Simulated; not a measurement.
# Br on Nb(110): change of the work function, part 2 of 4

Aim: the work function of Nb(110) at several coverages of Br (hollow site), and the dipole that each adsorbate carries.

Plane-wave DFT, PBE, built-in PAW.

So far, work function, upper face (eV): step 2 (the clean slab) 4.49.

**3. Adsorbate added, k-mesh 4×4×1, coverage 0.111 ML**

System of this step: Br/Nb(110). The cell holds 37 atoms: 36 Nb and 1 Br. Cell: a = 8.574 Å, b = 8.574 Å, c = 27.404 Å, α = 90.0°, β = 90.0°, γ = 70.5°. Vacuum lies along c.

The clean slab as it ended is repeated in the plane and the adsorbate is set on one face; the cell's size fixes the coverage, and the k-mesh shrinks with it to keep the sampling density about even. Adsorbate and upper layers relax, since the dipole depends on the height.

The input, input.yaml:

```yaml
crystal:
  lattice:
    - [7.0003571337, -4.95, 0.0]
    - [7.0003571337, 4.95, 0.0]
    - [0.0, 0.0, 27.4040694639]
  atoms:
    - { symbol: Nb, position: [0.0, 0.0, 0.3284183764] }
    - { symbol: Nb, position: [0.1666666667, 0.1666666667, 0.4135682255] }
    - { symbol: Nb, position: [0.0, 0.0, 0.4997826841] }
    - { symbol: Nb, position: [0.1666666667, 0.1666666667, 0.5819072344] }
    - { symbol: Nb, position: [0.0, 0.3333333333, 0.3284183764] }
    - { symbol: Nb, position: [0.1666666667, 0.5, 0.4135682255] }
    - { symbol: Nb, position: [0.0, 0.3333333333, 0.4997826841] }
    - { symbol: Nb, position: [0.1666666667, 0.5, 0.5819072344] }
    - { symbol: Nb, position: [0.0, 0.6666666667, 0.3284183764] }
    - { symbol: Nb, position: [0.1666666667, 0.8333333333, 0.4135682255] }
    - { symbol: Nb, position: [0.0, 0.6666666667, 0.4997826841] }
    - { symbol: Nb, position: [0.1666666667, 0.8333333333, 0.5819072344] }
    - { symbol: Nb, position: [0.3333333333, 0.0, 0.3284183764] }
    - { symbol: Nb, position: [0.5, 0.1666666667, 0.4135682255] }
    - { symbol: Nb, position: [0.3333333333, 0.0, 0.4997826841] }
    - { symbol: Nb, position: [0.5, 0.1666666667, 0.5819072344] }
    - { symbol: Nb, position: [0.3333333333, 0.3333333333, 0.3284183764] }
    - { symbol: Nb, position: [0.5, 0.5, 0.4135682255] }
    - { symbol: Nb, position: [0.3333333333, 0.3333333333, 0.4997826841] }
    - { symbol: Nb, position: [0.5, 0.5, 0.5819072344] }
    - { symbol: Nb, position: [0.3333333333, 0.6666666667, 0.3284183764] }
    - { symbol: Nb, position: [0.5, 0.8333333333, 0.4135682255] }
    - { symbol: Nb, position: [0.3333333333, 0.6666666667, 0.4997826841] }
    - { symbol: Nb, position: [0.5, 0.8333333333, 0.5819072344] }
    - { symbol: Nb, position: [0.6666666667, 0.0, 0.3284183764] }
    - { symbol: Nb, position: [0.8333333333, 0.1666666667, 0.4135682255] }
    - { symbol: Nb, position: [0.6666666667, 0.0, 0.4997826841] }
    - { symbol: Nb, position: [0.8333333333, 0.1666666667, 0.5819072344] }
    - { symbol: Nb, position: [0.6666666667, 0.3333333333, 0.3284183764] }
    - { symbol: Nb, position: [0.8333333333, 0.5, 0.4135682255] }
    - { symbol: Nb, position: [0.6666666667, 0.3333333333, 0.4997826841] }
    - { symbol: Nb, position: [0.8333333333, 0.5, 0.5819072344] }
    - { symbol: Nb, position: [0.6666666667, 0.6666666667, 0.3284183764] }
    - { symbol: Nb, position: [0.8333333333, 0.8333333333, 0.4135682255] }
    - { symbol: Nb, position: [0.6666666667, 0.6666666667, 0.4997826841] }
    - { symbol: Nb, position: [0.8333333333, 0.8333333333, 0.5819072344] }
    - { symbol: Br, position: [0.28, 0.28, 0.6715816236] }
kpoints:
  mp_grid: { grid: [4, 4, 1] }
hamiltonian:
  xc: pbe
scf:
  occupations: { method: fermi_dirac, width: 0.1 }
  convergence: { dr2_threshold: 1.0e-08 }
efield:
  axis: 3
  dipole_correction: true
  ramp_position: 0.97
  ramp_width: 0.06
relax:
  f_tol: 0.02
  max_steps: 60
  constraints:
    - { sites: [0, 1, 4, 5, 8, 9, 12, 13, 16, 17, 20, 21, 24, 25, 28, 29, 32, 33] }
output:
  write_potential: true
  write_density: true
  volumetric_format: npy
```

Command:

```bash
> dft run input.yaml --threads 4 --pin off --max-ram 16384MiB --backend cpu --events-out ev --progress --plain --runs-dir out
```

Numbers of over 12 decimals in the logs are rounded to 6 here.

Output:

```text
[...]
Crystal: 37 atoms, lattice volume = 1899.199 Å³
Basis set: ecut = 420 eV, 37129 PW (Γ), exchange–correlation on 120×120×384 points (8 copies of the dense FFT grid, shifted against one another)
Bands: 285, of which v1, the nominal top of the filled ones, is band 238 counted from 1 (237 counted from 0)
Symmetry: 2 space group operations
[...]
k-points: 7 of 16 (time reversal used)
[...]
SCF iter   1: F=—  HF=-166651.557235 eV  |F-HF|=—  |Δ(HF+E_count)|=         —  Δρ=9.87e-3  dr2=3.47e1  ethr=1.77e-3  p=-0.010 e·Å  D=-9.71e-4 V/Å  ΔV_dip=0.03 eV  dr2_dipole=1.55e0  V_vac-E_F(+/−)=4.84/4.81 eV  ⟨swp⟩=11.3  Hψ=10193  notcnv=0
[...]
SCF iter   9: F=-166650.515483 eV  HF=-166650.515483 eV  |F-HF|=2.51e-8  |Δ(HF+E_count)|=   1.18e-7  Δρ=4.77e-7  dr2=7.37e-9  ethr=2.11e-12  p=-0.030 e·Å  D=-2.83e-3 V/Å  ΔV_dip=0.08 eV  dr2_dipole=8.61e-12  V_vac-E_F(+/−)=4.61/4.53 eV  ⟨swp⟩=11.4  Hψ=15070  notcnv=0
SCF 1 converged in 9 iterations: F = -166650.515483 eV  dr2 = 7.37e-9
[...]
relax step   1: F+E_penalty+E_count = -166650.51548344 eV  Δ(F+E_penalty+E_count) = +0.000e0 eV  max|allowed force component| = 1.393e0 eV/Å  Δτ_max = 0.0000 Å  (9 SCF iters, accepted)
[...]
SCF iter  10: F=-166650.828401 eV  HF=-166650.828401 eV  |F-HF|=8.29e-9  |Δ(HF+E_count)|=   2.32e-8  Δρ=1.83e-7  dr2=9.46e-10  ethr=2.11e-12  p=0.045 e·Å  D=4.25e-3 V/Å  ΔV_dip=-0.12 eV  dr2_dipole=9.61e-12  V_vac-E_F(+/−)=4.41/4.53 eV  ⟨swp⟩=10.3  Hψ=13387  notcnv=0
SCF 2 converged in 10 iterations: F = -166650.828401 eV  dr2 = 9.46e-10
[...]
relax step   2: F+E_penalty+E_count = -166650.82840072 eV  Δ(F+E_penalty+E_count) = -3.129e-1 eV  max|allowed force component| = 6.521e-1 eV/Å  Δτ_max = 0.1976 Å  (10 SCF iters, accepted)
SCF iter   1: F=—  HF=-166650.969018 eV  |F-HF|=—  |Δ(HF+E_count)|=         —  Δρ=2.34e-3  dr2=2.38e-1  ethr=1.49e-3  p=0.045 e·Å  D=4.25e-3 V/Å  ΔV_dip=-0.12 eV  dr2_dipole=3.71e-3  V_vac-E_F(+/−)=4.41/4.53 eV  ⟨swp⟩=5.4  Hψ=4588  notcnv=0
[...]
SCF iter   9: F=-166650.940110 eV  HF=-166650.940110 eV  |F-HF|=1.24e-8  |Δ(HF+E_count)|=   3.30e-8  Δρ=2.58e-7  dr2=2.38e-9  ethr=2.11e-12  p=0.079 e·Å  D=7.57e-3 V/Å  ΔV_dip=-0.21 eV  dr2_dipole=4.18e-11  V_vac-E_F(+/−)=4.32/4.53 eV  ⟨swp⟩=10.7  Hψ=14439  notcnv=0
SCF 3 converged in 9 iterations: F = -166650.940110 eV  dr2 = 2.38e-9
relax step   3: F+E_penalty+E_count = -166650.94011042 eV  Δ(F+E_penalty+E_count) = -1.117e-1 eV  max|allowed force component| = 2.261e-1 eV/Å  Δτ_max = 0.1974 Å  (9 SCF iters, accepted)
[...]
relax step   4: F+E_penalty+E_count = -166650.96358888 eV  Δ(F+E_penalty+E_count) = -2.348e-2 eV  max|allowed force component| = 1.029e-1 eV/Å  Δτ_max = 0.1211 Å  (8 SCF iters, accepted)
[...]
relax step   5: F+E_penalty+E_count = -166650.96383115 eV  Δ(F+E_penalty+E_count) = -2.423e-4 eV  max|allowed force component| = 1.166e-1 eV/Å  Δτ_max = 0.0673 Å  (8 SCF iters, accepted)
[...]
relax step   6: F+E_penalty+E_count = -166650.97132154 eV  Δ(F+E_penalty+E_count) = -7.490e-3 eV  max|allowed force component| = 2.177e-2 eV/Å  Δτ_max = 0.0224 Å  (8 SCF iters, accepted)
SCF iter   1: F=—  HF=-166650.972153 eV  |F-HF|=—  |Δ(HF+E_count)|=         —  Δρ=3.71e-4  dr2=6.53e-3  ethr=7.96e-5  p=0.079 e·Å  D=7.56e-3 V/Å  ΔV_dip=-0.21 eV  dr2_dipole=7.70e-5  V_vac-E_F(+/−)=4.32/4.53 eV  ⟨swp⟩=2.3  Hψ=3407  notcnv=0
[...]
SCF iter   7: F=-166650.971810 eV  HF=-166650.971810 eV  |F-HF|=1.37e-8  |Δ(HF+E_count)|=   6.38e-8  Δρ=4.12e-7  dr2=6.23e-9  ethr=2.11e-12  p=0.080 e·Å  D=7.63e-3 V/Å  ΔV_dip=-0.21 eV  dr2_dipole=6.16e-11  V_vac-E_F(+/−)=4.32/4.53 eV  ⟨swp⟩=11.3  Hψ=15136  notcnv=0
SCF 7 converged in 7 iterations: F = -166650.971810 eV  dr2 = 6.23e-9
relax step   7: F+E_penalty+E_count = -166650.97180955 eV  Δ(F+E_penalty+E_count) = -4.880e-4 eV  max|allowed force component| = 9.223e-3 eV/Å  Δτ_max = 0.0310 Å  (7 SCF iters, accepted)
NSCF: frozen V_eff on 7 k-points
the band table was solved once a step of the walk had ended and its energy, with any forces and stress, was formed, with the checks that follow a solve (7465 applications of the Hamiltonian). They found nothing against the state; the energy, forces and stress were not computed again (output.eigenvalues in the input reference)
[...]
SCF converged after 7 iterations
Free energy (F): -166650.971810 eV
[...]
Internal energy: -166649.431691 eV  (E = F + TS)
E sigma→0 (E₀):  -166650.201750 eV
Entropy (-TS):   -1.540119 eV (-41.625 meV/atom)
Fermi energy:    3.463452 eV
Dipole field:    D = 0.007638 V/Å  (p = 0.080165 e·Å, saw-weighted, corrected)
Work function:   Φ+ = 4.3186 eV   Φ− = 4.5279 eV
[...]
--- Forces (eV/Å), atoms counted from 1 ---
  atom   1  Nb     0.01131706     0.00000000     0.29957099
  atom   2  Nb     0.04942279     0.00000000    -0.26716374
  atom   3  Nb    -0.00083696     0.00000000    -0.00699710
  atom   4  Nb    -0.00024728     0.00000000    -0.00066260
  atom   5  Nb    -0.00125988     0.02784495     0.35555275
  atom   6  Nb     0.00256681    -0.07313957    -0.28221045
  atom   7  Nb    -0.00211313     0.00277290     0.00191484
  atom   8  Nb    -0.00557489    -0.00384720    -0.00475451
  atom   9  Nb     0.00135073    -0.00822506     0.30150206
  atom  10  Nb     0.02176522    -0.06790123    -0.34876664
  atom  11  Nb     0.00365451     0.00230994    -0.00092536
  atom  12  Nb     0.00152139    -0.00027974     0.00373522
  atom  13  Nb    -0.00125988    -0.02784495     0.35555275
  atom  14  Nb     0.00256681     0.07313957    -0.28221045
  atom  15  Nb    -0.00211313    -0.00277290     0.00191484
  atom  16  Nb    -0.00557489     0.00384720    -0.00475451
  atom  17  Nb     0.00339634     0.00000000     0.36383960
  atom  18  Nb    -0.05951379     0.00000000    -0.29941690
  atom  19  Nb    -0.00552738     0.00000000    -0.00922330
  atom  20  Nb    -0.00128408     0.00000000    -0.00689232
  atom  21  Nb    -0.00011707     0.01778142     0.34955012
  atom  22  Nb    -0.01611883     0.08165266    -0.35013501
  atom  23  Nb     0.00176360    -0.00384846     0.00301708
  atom  24  Nb     0.00316033    -0.00242615    -0.00011253
  atom  25  Nb     0.00135073     0.00822506     0.30150206
  atom  26  Nb     0.02176522     0.06790123    -0.34876664
  atom  27  Nb     0.00365451    -0.00230994    -0.00092536
  atom  28  Nb     0.00152139     0.00027974     0.00373522
  atom  29  Nb    -0.00011707    -0.01778142     0.34955012
  atom  30  Nb    -0.01611883    -0.08165266    -0.35013501
  atom  31  Nb     0.00176360     0.00384846     0.00301708
  atom  32  Nb     0.00316033     0.00242615    -0.00011253
  atom  33  Nb    -0.00702270     0.00000000     0.30558410
  atom  34  Nb    -0.01882610     0.00000000    -0.43988819
  atom  35  Nb     0.00294562     0.00000000    -0.00722988
  atom  36  Nb     0.00268668     0.00000000     0.00468439
  atom  37  Br     0.00229236     0.00000000     0.00705788
  max |Σ_I F_I| component: 1.87e-6 eV/Å
--- Band table (eV; the first three rows and the last of 7) ---
  k-point 0: bands = [... 234 lower, 3.6276, 3.6455, 3.6574, 3.6900, 3.7608, 3.7807, 3.7860, 3.7892, ... 43 higher]
  k-point 1: bands = [... 234 lower, 3.4495, 3.4601, 3.4835, 3.5395, 3.5620, 3.6073, 3.6235, 3.7090, ... 43 higher]
  k-point 2: bands = [... 234 lower, 3.2775, 3.2927, 3.3141, 3.3812, 3.4597, 3.4842, 3.5871, 3.6139, ... 43 higher]
  k-point 6: bands = [... 234 lower, 3.2203, 3.2918, 3.2986, 3.3383, 3.3470, 3.4240, 3.4317, 3.4394, ... 43 higher]
--- Relaxed structure (7 steps of the walk, 7 accepted, 0 SCFs on fresh bases) ---
  F+E_penalty+E_count = -166650.97180955 eV   max|allowed force component| = 9.223e-3 eV/Å
  atoms:
    - { symbol: Nb, position: [0.0, 0.0, 0.3284183764] }
    - { symbol: Nb, position: [0.166667, 0.166667, 0.413568] }
    - { symbol: Nb, position: [-0.000498935, -0.000498935, 0.499126] }
    - { symbol: Nb, position: [0.160806, 0.160806, 0.583765] }
    - { symbol: Nb, position: [2.7755575615628914e-17, 0.333333, 0.3284183764] }
    - { symbol: Nb, position: [0.166667, 0.5, 0.413568] }
    - { symbol: Nb, position: [0.000262765, 0.332241, 0.500253] }
    - { symbol: Nb, position: [0.159262, 0.509051, 0.583373] }
    - { symbol: Nb, position: [5.551115123125783e-17, 0.666667, 0.3284183764] }
    - { symbol: Nb, position: [0.166667, 0.833333, 0.413568] }
    - { symbol: Nb, position: [-0.000929266, 0.668262, 0.498160] }
    - { symbol: Nb, position: [0.163459, 0.831724, 0.581853] }
    - { symbol: Nb, position: [0.333333, 2.7755575615628914e-17, 0.3284183764] }
    - { symbol: Nb, position: [0.5, 0.166667, 0.413568] }
    - { symbol: Nb, position: [0.332241, 0.000262765, 0.500253] }
    - { symbol: Nb, position: [0.509051, 0.159262, 0.583373] }
    - { symbol: Nb, position: [0.333333, 0.333333, 0.3284183764] }
    - { symbol: Nb, position: [0.5, 0.5, 0.413568] }
    - { symbol: Nb, position: [0.333043, 0.333043, 0.501613] }
    - { symbol: Nb, position: [0.505564, 0.505564, 0.582310] }
    - { symbol: Nb, position: [0.333333, 0.6666666667, 0.3284183764] }
    - { symbol: Nb, position: [0.5, 0.833333, 0.413568] }
    - { symbol: Nb, position: [0.334052, 0.666021, 0.500134] }
    - { symbol: Nb, position: [0.501688, 0.834751, 0.581126] }
    - { symbol: Nb, position: [0.666667, 5.551115123125783e-17, 0.3284183764] }
    - { symbol: Nb, position: [0.833333, 0.166667, 0.413568] }
    - { symbol: Nb, position: [0.668262, -0.000929266, 0.498160] }
    - { symbol: Nb, position: [0.831724, 0.163459, 0.581853] }
    - { symbol: Nb, position: [0.6666666667, 0.333333, 0.3284183764] }
    - { symbol: Nb, position: [0.833333, 0.5, 0.413568] }
    - { symbol: Nb, position: [0.666021, 0.334052, 0.500134] }
    - { symbol: Nb, position: [0.834751, 0.501688, 0.581126] }
    - { symbol: Nb, position: [0.666667, 0.666667, 0.3284183764] }
    - { symbol: Nb, position: [0.8333333333, 0.8333333333, 0.413568] }
    - { symbol: Nb, position: [0.667185, 0.667185, 0.499120] }
    - { symbol: Nb, position: [0.833673, 0.833673, 0.581598] }
    - { symbol: Br, position: [0.306919, 0.306919, 0.657332] }
```

The job ended after 18 min (4 threads of Arm Neoverse V1, shared host; peak memory 9.7 GiB; 73 min of CPU time).

This run has no spin polarisation although its electron count is odd.

The steps of the relaxation:

| step | energy less that of the first step (eV) | largest force component (eV/Å) |
| --- | --- | --- |
| 1 | 0.0000 | 1.3935 |
| 2 | -0.3129 | 0.6521 |
| 3 | -0.4246 | 0.2261 |
| 4 | -0.4481 | 0.1029 |
| 5 | -0.4483 | 0.1166 |
| 6 | -0.4558 | 0.0218 |
| 7 | -0.4563 | 0.0092 |

Forces are held to the 2 operations that the run works with; a distortion that breaks them can't arise in this run.

The atoms that moved most (Å):

| atom | dx | dy | dz | length |
| --- | --- | --- | --- | --- |
| Br37 | 0.377 | 0.000 | -0.390 | 0.543 |
| Nb4 | -0.082 | 0.000 | 0.051 | 0.097 |
| Nb16 | 0.012 | -0.081 | 0.040 | 0.092 |
| Nb8 | 0.012 | 0.081 | 0.040 | 0.092 |
| Nb20 | 0.078 | 0.000 | 0.011 | 0.079 |
| Nb19 | -0.004 | 0.000 | 0.050 | 0.050 |
| Nb11 | 0.005 | 0.012 | -0.044 | 0.046 |
| Nb27 | 0.005 | -0.012 | -0.044 | 0.046 |

Final coordinates:

```xyz
37
Lattice="7.0004 -4.9500 0.0000 7.0004 4.9500 0.0000 0.0000 0.0000 27.4041" Properties=species:S:1:pos:R:3
Nb    0.0000    0.0000    9.0000
Nb    2.3335    0.0000   11.3335
Nb   -0.0070    0.0000   13.6781
Nb    2.2514    0.0000   15.9975
Nb    2.3335    1.6500    9.0000
Nb    4.6669    1.6500   11.3335
Nb    2.3276    1.6433   13.7090
Nb    4.6784    1.7315   15.9868
Nb    4.6669    3.3000    9.0000
Nb    7.0004    3.3000   11.3335
Nb    4.6716    3.3125   13.6516
Nb    6.9666    3.3079   15.9452
Nb    2.3335   -1.6500    9.0000
Nb    4.6669   -1.6500   11.3335
Nb    2.3276   -1.6433   13.7090
Nb    4.6784   -1.7315   15.9868
Nb    4.6669    0.0000    9.0000
Nb    7.0004    0.0000   11.3335
Nb    4.6628    0.0000   13.7462
Nb    7.0783    0.0000   15.9577
Nb    7.0004    1.6500    9.0000
Nb    9.3338    1.6500   11.3335
Nb    7.0009    1.6432   13.7057
Nb    9.3555    1.6487   15.9252
Nb    4.6669   -3.3000    9.0000
Nb    7.0004   -3.3000   11.3335
Nb    4.6716   -3.3125   13.6516
Nb    6.9666   -3.3079   15.9452
Nb    7.0004   -1.6500    9.0000
Nb    9.3338   -1.6500   11.3335
Nb    7.0009   -1.6432   13.7057
Nb    9.3555   -1.6487   15.9252
Nb    9.3338    0.0000    9.0000
Nb   11.6673    0.0000   11.3335
Nb    9.3411    0.0000   13.6779
Nb   11.6720    0.0000   15.9382
Br    4.2971    0.0000   18.0136
```

Numbers from this step:

* energy at zero smearing: -166650.2018 eV
* work function, upper face: 4.319 eV
* work function, lower face: 4.528 eV
* dipole along the normal: 0.08016 e·Å
* step between the vacuum levels: -0.2093 eV

Running mean over 2.333 Å of the planar mean; the ramp of the sawtooth is left out. Electron's electrostatic potential energy less the Fermi level against z:

| z (Å) | electron's electrostatic potential energy less the Fermi level (eV) |
| --- | --- |
| 4 | 4.53 |
| 5 | 4.51 |
| 6 | 4.34 |
| 7 | 2.80 |
| 8 | -5.89 |
| 9 | -11.1 |
| 10 | -11.0 |
| 11 | -10.9 |
| 12 | -10.8 |
| 13 | -10.8 |
| 14 | -11.1 |
| 15 | -11.7 |
| 16 | -11.2 |
| 17 | -6.31 |
| 18 | 1.54 |
| 19 | 3.32 |
| 20 | 4.23 |
| 21 | 4.31 |
| 22 | 4.32 |
| 23 | 4.32 |
| 24 | 4.32 |

The relaxation took 7 steps and lowered the energy by 0.46 eV; the largest force on the free atoms ends at 0.0092 eV/Å.

The covered face has 4.32 eV, -0.17 eV against the clean one; the bare back face has moved by -0.00 eV, a measure of how thin the slab is.

[end of part 2 of 4]

[Logs are printed without paths, hosts, clocks, repeated set-up lines and the standing remarks that a program may print on its own settings, such as how far it seeks lower states.]

[Hosts, paths, dates, database ids (printed as entryN), source tags and the programs' standing remarks are cut or masked in the printed files.]

[Maps of the electrostatic potential energy from the program leave out the sawtooth potential of an applied field or a dipole correction, so their vacuum need not be flat; planar profiles and work functions include it.]
